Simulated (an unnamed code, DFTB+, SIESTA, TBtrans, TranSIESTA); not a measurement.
# Transport through Pt chain with one bond drawn out by 0.8 Å, part 2 of 4

A study of how the conductance of Pt chain with one bond drawn out by 0.8 Å changes with the level of theory. The current runs along the third cell vector; the first and last atoms are layers of the leads.

SIESTA 5.4.2, TranSIESTA 5.4.2, TBtrans 5.4.2, the unnamed code and DFTB+ 25.1; PBE, numerical atomic orbitals (DZP), PseudoDojo norm-conserving files converted to PSML; other levels are named step by step (the session's first sound run).

So far. Step 2 (Bulk run of the lead): SIESTA lists orbital radii in bohr. The longest on the lead's atoms, 6.39 bohr, is 3.38 Å, so two such orbitals overlap up to 6.77 Å; the nearest atoms of layers two apart are 12.00 Å apart. The projectors of the pseudopotentials let the Hamiltonian reach a little farther than the overlap. Step 3 (Self-consistent junction, 0 V, case PBE, DZP): The open region is not held to a fixed charge; it ends 0.0018 electron under neutrality, which is small.

## (4) Transmission at zero bias, case PBE, DZP

This step: PBE, numerical atomic orbitals (DZP), PseudoDojo norm-conserving files converted to PSML; open system by non-equilibrium Green functions (TBtrans 5.4.2).

T(E) comes from the Green function of the saved Hamiltonian with both leads attached, energy by energy.

File TBT.fdf:

```
TS.Voltage 0 eV
%block TBT.k
  1 0 0 0.0
  0 1 0 0.0
  0 0 1 0.0
%endblock TBT.k
%block TBT.Contour.line
  from -2.0125 eV to 2.0125 eV
  delta 0.025 eV
  method mid-rule
%endblock TBT.Contour.line
TBT.T.Bulk true
TBT.DOS.Gf true
TBT.T.Eig 3
TBT.Elecs.Eta 0.0001 eV
TBT.DOS.A true
TBT.Current.Orb true
%include DEV.fdf
```

Command:

```
OMP_NUM_THREADS=1 tbtrans TBT.fdf > dzp.tbt0.out
```

Numbers of over 12 decimals in the logs are rounded to 6 here.

The log of the run:

```text
[set-up: chosen lines alone; mixer, timer, moment and ruler lines and repeats of a warning are left out throughout]
                           *  WELCOME TO TBtrans  *
reinit: Reading from file TBT.fdf
reinit: System Label: DEV
tbt: Number of transport k-points = 1
tbt: Electronic temperature (reference)             =  300.0000 K
tbt: No applied bias
tbt:           >> Electrodes <<
tbt: >> Left
tbt:   Chemical shift                               =    0.000000 eV
tbt:   Electronic temperature                       =  300.000000 K
tbt:   Electrode self-energy imaginary Eta          =  0.1000E-03 eV
tbt: >> Right
tbt:   Chemical shift                               =    0.000000 eV
tbt:   Electronic temperature                       =  300.000000 K
tbt:   Electrode self-energy imaginary Eta          =  0.1000E-03 eV
ts:              >> TBtrans contour <<
 Left principal cell is perfect!
 Right principal cell is perfect!
Region (4): [A]-device
  [ 5 -- 8 ]
  [ 1 -- 4 ]
  [ 5 -- 6 ]
  [ 9 -- 12 ]
  [ 7 -- 8 ]
Region (3): [TRI] device region
tbt: Estimated file size of DEV.TBT.nc: 2.839 MB
[...]
Currents (ensure entire Fermi function window):
Left -> Right, V [V] / I [A]:  0.00000     V /  0.00000     A
Left -> Right, V [V] / P [W]:  0.00000     V /  0.00000     W
```

This step gave:

* transmission at the Fermi level: 1.842
* open channels of the lead: 3.998
* conductance: 1.837 G₀
* thermopower: -1.414 μV/K

One spin. Table of transmission by energy, zero at the Fermi level:

| energy (eV) | transmission |
| --- | --- |
| -2.000 | 0.553 |
| -1.900 | 0.589 |
| -1.800 | 0.631 |
| -1.700 | 0.684 |
| -1.600 | 0.803 |
| -1.500 | 0.863 |
| -1.400 | 0.912 |
| -1.300 | 0.961 |
| -1.200 | 1.01 |
| -1.100 | 1.07 |
| -1.000 | 1.13 |
| -0.900 | 1.19 |
| -0.800 | 1.25 |
| -0.700 | 1.32 |
| -0.600 | 1.40 |
| -0.500 | 1.48 |
| -0.400 | 1.56 |
| -0.300 | 1.66 |
| -0.200 | 1.71 |
| -0.100 | 1.79 |
| 0.000 | 1.84 |
| 0.075 | 1.86 |
| 0.100 | 1.86 |
| 0.200 | 1.81 |
| 0.300 | 1.64 |
| 0.400 | 1.52 |
| 0.500 | 1.43 |
| 0.600 | 1.29 |
| 0.700 | 1.03 |
| 0.800 | 0.887 |
| 0.900 | 0.892 |
| 1.000 | 0.896 |
| 1.100 | 0.900 |
| 1.200 | 0.904 |
| 1.300 | 0.908 |
| 1.400 | 0.912 |
| 1.500 | 0.917 |
| 1.600 | 0.921 |
| 1.700 | 0.925 |
| 1.800 | 0.930 |
| 1.900 | 0.934 |
| 2.000 | 0.939 |

Mulliken DOS an atom, one spin over height of the atomic layer and energy from the Fermi level.

Ten even steps from '0' (0.06 states/eV) to '9' (4.65 states/eV), each cell a mean:
```
0000
0000
0000
0000
0000
0000
0000
1001
1111
2222
2222
1221
1551
1441
3333
5335
9229
3223
1111
1111
0110
0110
```
Columns: height of the atomic layer (Å) from 10.8 to 18.8 (not evenly spaced); rows upwards: energy from the Fermi level (eV) from -2 to 2.

One spin. The open channels of the lead by energy, zero at the Fermi level:

| energy (eV) | open channels of the lead |
| --- | --- |
| -2.000 | 3.00 |
| -1.900 | 3.00 |
| -1.800 | 3.00 |
| -1.700 | 3.00 |
| -1.600 | 4.00 |
| -1.500 | 4.00 |
| -1.400 | 4.00 |
| -1.300 | 4.00 |
| -1.200 | 4.00 |
| -1.100 | 5.99 |
| -1.000 | 5.99 |
| -0.900 | 5.99 |
| -0.800 | 5.99 |
| -0.700 | 5.99 |
| -0.600 | 5.99 |
| -0.500 | 5.99 |
| -0.400 | 5.99 |
| -0.300 | 5.99 |
| -0.200 | 4.00 |
| -0.100 | 4.00 |
| 0.000 | 4.00 |
| 0.100 | 4.00 |
| 0.200 | 4.00 |
| 0.300 | 4.00 |
| 0.400 | 3.00 |
| 0.500 | 3.00 |
| 0.600 | 3.00 |
| 0.700 | 3.00 |
| 0.800 | 1.000 |
| 0.900 | 1.000 |
| 1.000 | 1.000 |
| 1.100 | 1.000 |
| 1.200 | 1.000 |
| 1.300 | 1.000 |
| 1.400 | 1.000 |
| 1.500 | 1.000 |
| 1.600 | 1.000 |
| 1.700 | 1.000 |
| 1.800 | 1.000 |
| 1.900 | 1.000 |
| 2.000 | 1.000 |

One spin; device region. Density of states, device against energy, zero at the Fermi level; read off at these points:

energy (eV), density of states, device (states/eV) and a bar:
```
    -2.00        1.6 ###
    -1.90        1.5 ###
    -1.80        1.5 ##
    -1.70        1.5 ###
    -1.60        2.6 #####
    -1.50        3.3 ######
    -1.40        3.5 #######
    -1.30        3.5 ######
    -1.20        3.4 ######
    -1.10       14.9 ##############################
    -1.00       11.7 #######################
    -0.90        9.5 ###################
    -0.80        8.1 ################
    -0.70        7.1 ##############
    -0.60        6.4 ############
    -0.50        5.9 ############
    -0.40        5.9 ###########
    -0.30        6.6 #############
    -0.22        7.0 ##############
    -0.20        4.3 ########
    -0.10        4.6 #########
     0.00        5.0 ##########
     0.10        5.4 ###########
     0.20        5.6 ###########
     0.30        4.8 #########
     0.40        2.9 #####
     0.50        2.8 #####
     0.60        2.6 #####
     0.70        1.8 ###
     0.80        0.4 
     0.90        0.4 
     1.00        0.4 
     1.10        0.3 
     1.20        0.3 
     1.30        0.3 
     1.40        0.3 
     1.50        0.3 
     1.60        0.3 
     1.70        0.3 
     1.80        0.3 
     1.90        0.3 
     2.00        0.3
```

The eigenchannel transmission by energy, zero at the Fermi level:

| energy (eV) | channel 1 | channel 2 = channel 3 |
| --- | --- | --- |
| -2.000 | 0.448 | 0.0528 |
| -1.900 | 0.468 | 0.0609 |
| -1.800 | 0.491 | 0.0703 |
| -1.700 | 0.522 | 0.0808 |
| -1.600 | 0.616 | 0.0927 |
| -1.500 | 0.646 | 0.106 |
| -1.400 | 0.661 | 0.121 |
| -1.300 | 0.673 | 0.137 |
| -1.200 | 0.684 | 0.155 |
| -1.100 | 0.694 | 0.175 |
| -1.000 | 0.703 | 0.195 |
| -0.900 | 0.712 | 0.217 |
| -0.800 | 0.721 | 0.239 |
| -0.700 | 0.730 | 0.262 |
| -0.600 | 0.739 | 0.284 |
| -0.500 | 0.747 | 0.306 |
| -0.400 | 0.756 | 0.326 |
| -0.300 | 0.766 | 0.344 |
| -0.200 | 0.776 | 0.359 |
| -0.100 | 0.787 | 0.371 |
| 0.000 | 0.801 | 0.378 |
| 0.100 | 0.816 | 0.379 |
| 0.200 | 0.833 | 0.372 |
| 0.300 | 0.848 | 0.357 |
| 0.400 | 0.861 | 0.328 |
| 0.500 | 0.870 | 0.281 |
| 0.600 | 0.877 | 0.204 |
| 0.700 | 0.882 | 0.0754 |
| 0.800 | 0.887 | 9.4e-9 |
| 0.900 | 0.892 | 1.0e-9 |
| 1.000 | 0.896 | 2.7e-10 |
| 1.100 | 0.900 | 1.1e-10 |
| 1.200 | 0.904 | 5.1e-11 |
| 1.300 | 0.908 | 2.8e-11 |
| 1.400 | 0.912 | 1.7e-11 |
| 1.500 | 0.917 | 1.1e-11 |
| 1.600 | 0.921 | 7.6e-12 |
| 1.700 | 0.925 | 5.6e-12 |
| 1.800 | 0.930 | 4.3e-12 |
| 1.900 | 0.934 | 3.5e-12 |
| 2.000 | 0.939 | 3.0e-12 |

The conductance is 1.84 G0. The largest eigenchannels at the Fermi level pass 0.80, 0.38 and 0.38; of T(E_F) = 1.84, 0.29 runs in channels that were not listed. By hand: With G0 = 2e²/h = 77.48 µS, G = 1.84 × 77.48 µS = 142 µS, a resistance of 7.02 kΩ. Mott's formula S = −(π²k²T/3e) d ln T/dE has the factor 7.33 µV/K × eV at 300 K; T(−0.05 eV) = 1.818 and T(+0.05 eV) = 1.856 give a slope of 0.209 per eV and S ≈ -1.53 µV/K, against -1.41 from the full integral.

## (5) The same cell by plane waves

This step: PBE, plane waves with PAW; transmission by layers (unnamed code).

Plane waves have no basis tied to the atoms, so this run checks the orbital bases from outside. It uses PAW potentials and a periodic cell whose end atoms stand for the leads. Level: PBE, plane waves with PAW; transmission by layers.

File input.yaml:

```yaml
crystal:
  lattice:
    - [9.0, 0.0, 0.0]
    - [0.0, 9.0, 0.0]
    - [0.0, 0.0, 29.6]
  atoms:
    - { symbol: Pt, position: [0.5, 0.5, 0.0405405405] }
    - { symbol: Pt, position: [0.5, 0.5, 0.1216216216] }
    - { symbol: Pt, position: [0.5, 0.5, 0.2027027027] }
    - { symbol: Pt, position: [0.5, 0.5, 0.2837837838] }
    - { symbol: Pt, position: [0.5, 0.5, 0.3648648649] }
    - { symbol: Pt, position: [0.5, 0.5, 0.4459459459] }
    - { symbol: Pt, position: [0.5, 0.5, 0.5540540541] }
    - { symbol: Pt, position: [0.5, 0.5, 0.6351351351] }
    - { symbol: Pt, position: [0.5, 0.5, 0.7162162162] }
    - { symbol: Pt, position: [0.5, 0.5, 0.7972972973] }
    - { symbol: Pt, position: [0.5, 0.5, 0.8783783784] }
    - { symbol: Pt, position: [0.5, 0.5, 0.9594594595] }
kpoints:
  mp_grid: { grid: [1, 1, 3] }
hamiltonian:
  xc: pbe
scf:
  occupations: { method: fermi_dirac, width: 0.05 }
output:
  transmission:
    leads: [[0, 1]]
    e_range: [-2.0, 2.0]
    de: 0.05
    kmesh: [1, 1]
    reduced_basis: true
  write_potential: true
  write_density: true
  volumetric_format: npy
```

Command:

```
dft run input.yaml --threads 1 --pin off --max-ram 4096MiB --backend cpu --events-out ev --progress --plain --runs-dir out
```

The log of the run:

```text
Engine: dft, x86_64-unknown-linux-gnu
Pseudopotentials: kind: paw
Pseudopotential: Pt, paw, valence charge 18, recommended cutoff 420 eV (normal), Pt.paw
Functional definition: PBE
  parameter kappa = 0.804
  parameter beta = 0.066725
  exchange = pbe_x(kappa = kappa, mu = beta*pi^2/3)
  correlation = pbe_c(beta = beta)
Crystal: 12 atoms, lattice volume = 2397.600 Å³
Basis set: ecut = 420 eV, 46839 PW (Γ)
Bands: 130, of which v1, the nominal top of the filled ones, is band 108 counted from 1 (107 counted from 0)
Symmetry: 16 space group operations
Space group: P4/mmm (ITA 123), of the structure as read, at distance tolerance 1.3e-4 Å
k-points: 2 of 3
Non-local potential: Pt, projectors of the file, l = 0: 3, l = 1: 2, l = 2: 2, l = 3: 1
PAW form: soft (Blöchl's): semilocal exchange-correlation on the pseudo side does not see the compensation charge
PAW one-centre angular grid: Pt, 590 points (default); XC on 64 Gauss nodes
Initial density: superposition of atomic densities (neutral atoms: chi_scale 0, normalization atom), corrected by the library's trained network
Initial wavefunctions: pseudopotential atomic-orbital guess
Functional: x = pbe(κ = 0.804, μ = 0.219515), c = pbe(β = 0.066725)
SCF iter   1: F=—  HF=-150243.398039 eV  |F-HF|=—  |Δ(HF+E_count)|=         —  Δρ=6.90e-3  dr2=6.81e0  ethr=1.77e-3  ⟨swp⟩=6.5  Hψ=955  notcnv=0  defer=5
preconditioner: auto → LDOS  [metal: Δε(μ)=0.078 eV  Ē_g=4.516 eV  σ=0.050 eV  W_gap=0.35  n_scr=252 (ndim 8)  ℏωp=8.3 eV  f_vac=0.774  D(μ)=22.67/eV (n_scr^D=92)  β→1.0]
SCF iter   2: F=—  HF=-150243.293671 eV  |F-HF|=—  |Δ(HF+E_count)|=   1.04e-1  Δρ=4.11e-3  dr2=9.43e-1  ethr=1.77e-3  ⟨swp⟩=2.5  Hψ=320  notcnv=0  defer=12
SCF iter   3: F=—  HF=-150243.291109 eV  |F-HF|=—  |Δ(HF+E_count)|=   2.56e-3  Δρ=2.83e-3  dr2=7.49e-1  ethr=4.37e-4  ⟨swp⟩=2.0  Hψ=398  notcnv=0  defer=12
SCF iter   4: F=—  HF=-150243.275744 eV  |F-HF|=—  |Δ(HF+E_count)|=   1.54e-2  Δρ=1.12e-3  dr2=1.34e-1  ethr=3.47e-4  ⟨swp⟩=2.0  Hψ=254  notcnv=0  defer=12
SCF iter   5: F=—  HF=-150243.273439 eV  |F-HF|=—  |Δ(HF+E_count)|=   2.30e-3  Δρ=4.14e-4  dr2=1.35e-2  ethr=6.18e-5  ⟨swp⟩=1.0  Hψ=248  notcnv=0  defer=12
SCF iter   6: F=—  HF=-150243.273320 eV  |F-HF|=—  |Δ(HF+E_count)|=   1.20e-4  Δρ=1.81e-4  dr2=1.81e-3  ethr=6.25e-6  ⟨swp⟩=1.0  Hψ=248  notcnv=0  defer=12
SCF iter   7: F=—  HF=-150243.273296 eV  |F-HF|=—  |Δ(HF+E_count)|=   2.33e-5  Δρ=8.00e-5  dr2=3.26e-4  ethr=8.40e-7  ⟨swp⟩=1.5  Hψ=252  notcnv=0  defer=12
SCF iter   8: F=—  HF=-150243.273341 eV  |F-HF|=—  |Δ(HF+E_count)|=   4.45e-5  Δρ=2.54e-5  dr2=3.81e-5  ethr=1.51e-7  ⟨swp⟩=1.0  Hψ=248  notcnv=0  defer=12
SCF iter   9: F=—  HF=-150243.273492 eV  |F-HF|=—  |Δ(HF+E_count)|=   1.51e-4  Δρ=8.12e-6  dr2=3.94e-6  ethr=1.76e-8  ⟨swp⟩=1.5  Hψ=281  notcnv=0  defer=12
SCF iter  10: F=—  HF=-150243.273494 eV  |F-HF|=—  |Δ(HF+E_count)|=   1.56e-6  Δρ=2.90e-6  dr2=6.33e-7  ethr=1.82e-9  ⟨swp⟩=2.0  Hψ=266  notcnv=0  defer=12
SCF iter  11: F=-150243.273494 eV  HF=-150243.273494 eV  |F-HF|=4.51e-8  |Δ(HF+E_count)|=   1.57e-7  Δρ=1.28e-6  dr2=9.02e-8  ethr=4.63e-11  ⟨swp⟩=13.0  Hψ=873  notcnv=0
SCF 1 converged in 11 iterations: F = -150243.273494 eV  dr2 = 9.02e-8
  greatest PAW one-centre occupation: 1.000 electrons in one spin orbital (limit 2), on the Pt atom at site 8 (counted from 0), in its partial waves of l = 0
transmission: 37 of 222 steps passed
transmission: 74 of 222 steps passed
[...]
transmission: 222 of 222 steps passed
WARN: The output density's exchange-correlation potential varies sharply where the density is thin. Do not read a vacuum level from v_tot or v_xc, or from such a field of the output density. On a cell that repeats whose density bears no net charge and no dipole along the vacuum's axis use v_es (v_loc + v_h of the components); under efield.dipole_correction with no amplitude use v_es + v_field, which holds any externa [...]
SCF converged after 11 iterations
Free energy (F): -150243.273494 eV
Harris-Foulkes:  -150243.273494 eV  (|F-HF|=4.51e-8)
Internal energy: -150243.080832 eV  (E = F + TS)
E sigma→0 (E₀):  -150243.177163 eV
Entropy (-TS):   -0.192662 eV (-16.055 meV/atom)
Fermi energy:    -3.949707 eV
--- Per-component energies (eV) ---
  E_band       = -7100.249468
  E_kinetic    = 7628.254828
  E_local      = -71886.108404  (includes V_loc(G=0)·N_el)
  E_nonlocal   = 2424.564962
  E_hartree    = 30900.806731
  E_xc         = -3101.422517
  E_vxc        = -3576.095765  (∫ρ·V_xc dr)
  E_paw        = -113462.611265  (= ΣΔE_a)
  E_vpaw       = -3492.463045  (= ΣTr[D̂ρ^β])
  E_aug_tail   = 0.002308  (compensation charges beyond the density's cutoff)
  E_ewald      = -2746.567475
  E_smearing   = -0.192662  (= −TS)
  E_closure    = 0.000000  (closes the sum)
  Σ components = -150243.273494   (vs F -150243.273494, Δ=0.00e0)
--- Band table (eV) ---
  k-point 0: bands = [... 104 lower, -4.2950, -4.2710, -3.9542, -3.8714, -3.8714, -3.8467, -3.6796, -3.6495, ... 18 higher]
  k-point 1: bands = [... 104 lower, -4.2960, -4.1160, -4.0294, -4.0271, -4.0271, -3.7997, -3.7305, -3.6853, ... 18 higher]
--- Transmission ---
  basis      : 717 plane waves across, 37 finite elements along
  points     : 1, standing for a mesh of 1 x 1
  energies   : 81 from -2.000000 to 2.000000 eV about the Fermi level, 0.050000 eV apart; the leads are filled to 0.000000 eV, and channels, transmission and decay are at 0.000000 eV
  crystal 0  : Pt1, at the sites [0, 1], period 2.4000 Å, over 28.80 Å; its Hamiltonian steps by up to 5.0 meV
    offset         : up to 0.0000 Å between an atom of the period and one for which it stands
    channels       : 4.000000e0 a spin
    conductance    : none, the energies end too early or step too widely for 300 K: set another output.transmission.e_range or a lower de, or, where they end at an eighth of basis.ecutwfc, a higher one
  junction   : crystal 0 to crystal 0, 0.70 to 27.90 Å
    transmission   : 2.131756e0 a spin
    error estimate : 2.493840e-5 a spin from the reduction of the transverse basis, at the most 2.062941e-4 at -0.400000 eV
    conductance    : none, the energies end too early or step too widely for 300 K: set another output.transmission.e_range or a lower de, or, where they end at an eighth of basis.ecutwfc, a higher one
```

It took 3.1 min on 1 thread; peak memory 2.2 GiB.

Numbers from this step:

```yaml
free_energy: -150243.2735 eV
transmission_at_the_fermi_level: 2.132
```

One spin. Transmission against energy, zero at the Fermi level:

energy (eV), transmission and a bar from the least value:
```
    -2.00       0.58 
    -1.90       0.62 #
    -1.80       0.66 #
    -1.70       0.71 ##
    -1.55       0.82 ####
    -1.45       0.87 #####
    -1.35       0.94 #######
    -1.25       1.00 ########
    -1.15       1.07 #########
    -1.05       1.12 ##########
    -0.90       1.20 ############
    -0.80       1.27 #############
    -0.70       1.35 ##############
    -0.60       1.42 ################
    -0.50       1.53 ##################
    -0.40       2.17 ##############################
    -0.25       1.79 #######################
    -0.15       1.93 #########################
    -0.05       2.07 ############################
     0.00       2.13 #############################
     0.05       2.17 ##############################
     0.15       2.09 ############################
     0.25       1.83 ########################
     0.40       1.63 ####################
     0.50       1.47 #################
     0.60       1.27 #############
     0.70       1.07 #########
     0.80       0.91 ######
     0.90       0.88 ######
     1.05       0.89 ######
     1.15       0.89 ######
     1.25       0.89 ######
     1.35       0.89 ######
     1.45       0.90 ######
     1.55       0.90 ######
     1.70       0.91 ######
     1.80       0.91 ######
     1.90       0.92 ######
     2.00       0.92 ######
```

One spin. Table of open channels of the lead by energy, zero at the Fermi level:

| energy (eV) | open channels of the lead |
| --- | --- |
| -2.00 | 3 |
| -1.90 | 3 |
| -1.80 | 3 |
| -1.70 | 3 |
| -1.55 | 4 |
| -1.45 | 4 |
| -1.35 | 6 |
| -1.25 | 6 |
| -1.15 | 6 |
| -1.05 | 6 |
| -0.90 | 6 |
| -0.80 | 6 |
| -0.70 | 6 |
| -0.60 | 6 |
| -0.50 | 6 |
| -0.40 | 6 |
| -0.25 | 4 |
| -0.15 | 4 |
| -0.05 | 4 |
| 0.00 | 4 |
| 0.05 | 4 |
| 0.15 | 4 |
| 0.25 | 4 |
| 0.40 | 3 |
| 0.50 | 3 |
| 0.60 | 3 |
| 0.70 | 3 |
| 0.80 | 3 |
| 0.90 | 1 |
| 1.05 | 1 |
| 1.15 | 1 |
| 1.25 | 1 |
| 1.35 | 1 |
| 1.45 | 1 |
| 1.55 | 1 |
| 1.70 | 1 |
| 1.80 | 1 |
| 1.90 | 1 |
| 2.00 | 1 |

The transmission at the Fermi level is 2.13.

The transmission at the Fermi level comes to 2.13.

(Part 2 of 4 ends here.)

[Logs are printed without paths, hosts, clocks, repeated set-up lines and the standing remarks that a program may print on its own settings, such as how far it seeks lower states.]

[Hosts, paths, dates, database ids (printed as entryN), source tags and the programs' standing remarks are cut or masked in the printed files.]

[The hand estimate by Mott's formula is printed only where it lies within 25 % of the full integral.]
